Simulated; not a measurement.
Computed results, one entry a study.

## λ, α²F and ρ(T) of Pt-Al-Pt stack of (100) layers

The cell holds 3 atoms: 2 Pt and 1 Al. Cell: a = 2.743 Å, b = 2.743 Å, c = 31.900 Å, α = 90.0°, β = 90.0°, γ = 90.0°. Vacuum lies along c.

| Item | Value |
| --- | --- |
| method | DFT PBEsol, scalar-relativistic, plane waves, PAW; PAW set soft_1 |
| program | unnamed code |
| settings of one run | cutoff 420 eV, 9×9×1 k-mesh, Methfessel-Paxton occupations, smearing width 0.2 eV, 16×16×1 scattering mesh, 3×3×1 q-mesh, PAW set soft 1 |
| cost | 9 runs, 16 min in all on 4 threads of Arm Neoverse V1, shared host (the runs of this entry) |
| notes | Values taken over the cell’s volume include its vacuum. The program’s warnings: symmetry narrowed by fft grid. The resistivity is not converged: the component that moves most changes by 27 % between the two finest meshes at 300 K. No spin–orbit coupling, which matters for Pt. The structure is a hand-built model. In the run quoted no mode is imaginary at the wavevectors of the 3×3×1 mesh; another run of the session found or stopped at an imaginary mode. A coarser run stopped at an imaginary mode, so the soft modes hang on the meshes. Only scattering by harmonic phonons counts; impurities, grain boundaries and thermal expansion are left out. The structure was built by hand as an ordered model, and its stability against other phases was not tested. |
| run | PBEsol, q 3×3×1, k 9×9×1, scattering 16×16×1 |
| coupling constant λ | 0.186 |
| log mean phonon energy ħω_log | 10.2 meV |
| states at the Fermi level | 0.465 states/eV/spin/cell |
| sheet resistance at 300 K | 35.1 Ω per square |
| change between its two finest scattering meshes | λ 11 %, resistivity at 300 K 27 % |
| time of that run | 4.4 min |

On the last rung that gave a resistivity at the base settings (q 3×3×1, k 9×9×1, scattering 16×16×1), Pt-Al-Pt stack of (100) layers has λ = 0.19 and a phonon-limited sheet resistance of 35.1 Ω per square at 300 K.

[Hosts, paths, dates, database ids (printed as entryN), source tags and the programs' standing remarks are cut or masked in the printed files.]
